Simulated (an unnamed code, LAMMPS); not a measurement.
# What went wrong? aqueous Li+ and Br-, 4.3 mol of salt per kg of water at 280 K (202 atoms)

Program: the unnamed code. The cell: 64 O, 128 H, 5 Li and 5 Br.

The input, input.yaml:

```yaml
crystal:
  lattice:
    - [12.84699, 0.0, 0.0]
    - [0.0, 12.84699, 0.0]
    - [0.0, 0.0, 12.84699]
  atoms:
    - { symbol: O, position: [0.52507, 0.82026, 0.74207] }
    - { symbol: H, position: [0.48072, 0.81905, 0.67812] }
    - { symbol: H, position: [0.53701, 0.89399, 0.76398] }
    - { symbol: O, position: [0.13278, 0.05256, 0.174] }
    - { symbol: H, position: [0.0923, 0.1159, 0.1538] }
    - { symbol: H, position: [0.1867, 0.03786, 0.11981] }
    - { symbol: O, position: [0.31679, 0.03352, 0.0486] }
    - { symbol: H, position: [0.32953, 0.03214, 0.97182] }
    - { symbol: H, position: [0.32759, 0.96226, 0.07798] }
    - { symbol: O, position: [0.63717, 0.74175, 0.95208] }
    - { symbol: H, position: [0.71013, 0.738, 0.97893] }
    - { symbol: H, position: [0.58932, 0.76266, 0.0098] }
    - { symbol: O, position: [0.65479, 0.94097, 0.26393] }
    - { symbol: H, position: [0.5957, 0.90533, 0.22792] }
    - { symbol: H, position: [0.63726, 0.01608, 0.27445] }
    - { symbol: O, position: [0.06565, 0.47872, 0.10233] }
    - { symbol: H, position: [0.01184, 0.49907, 0.15476] }
    - { symbol: H, position: [0.08157, 0.40287, 0.10959] }
    [... 178 atom lines left out ...]
    - { symbol: Li, position: [0.84342, 0.1177, 0.4949] }
    - { symbol: Br, position: [0.94534, 0.48321, 0.50969] }
    - { symbol: Br, position: [0.40881, 0.47066, 0.62817] }
    - { symbol: Br, position: [0.47714, 0.83365, 0.11581] }
    - { symbol: Br, position: [0.1803, 0.90937, 0.81666] }
    - { symbol: Br, position: [0.48523, 0.05713, 0.61494] }
kpoints:
  mp_grid: { grid: [1, 1, 1] }
hamiltonian:
  xc: pbe
  dispersion: d3bj
scf:
  occupations: { method: tetrahedron }
  eigensolver: { kind: { support_functions: { accuracy: low } } }
  max_iter: 75
output:
  forces: true
```

Run with:

```sh
$ dft run input.yaml --threads 8 --pin off --max-ram 15872MiB --backend cpu --events-out ev --progress --plain --runs-dir out
```

Log:

```text
Error: scf.eigensolver.kind.support_functions with scf.occupations.method: tetrahedron|tetrahedron_uncorrected — tetrahedra are not implemented on support functions; set another scf.occupations.method, or use scf.eigensolver.kind: auto
```

Wall time 0.03 s (8 threads of Intel Xeon Platinum 8488C (Sapphire Rapids), shared host); peak memory 0.044 GiB.

Q: Name the fault and the fix.

Tetrahedra on support functions: support_functions.accuracy = "low" and scf.occupations.method = "tetrahedron".

The fix is to go back to the occupations of the reference.

The program refused it before any cycle.

[Logs are printed without paths, hosts, clocks, repeated set-up lines and the standing remarks that a program may print on its own settings, such as how far it seeks lower states.]

[Hosts, paths, dates, database ids (printed as entryN), source tags and the programs' standing remarks are cut or masked in the printed files.]
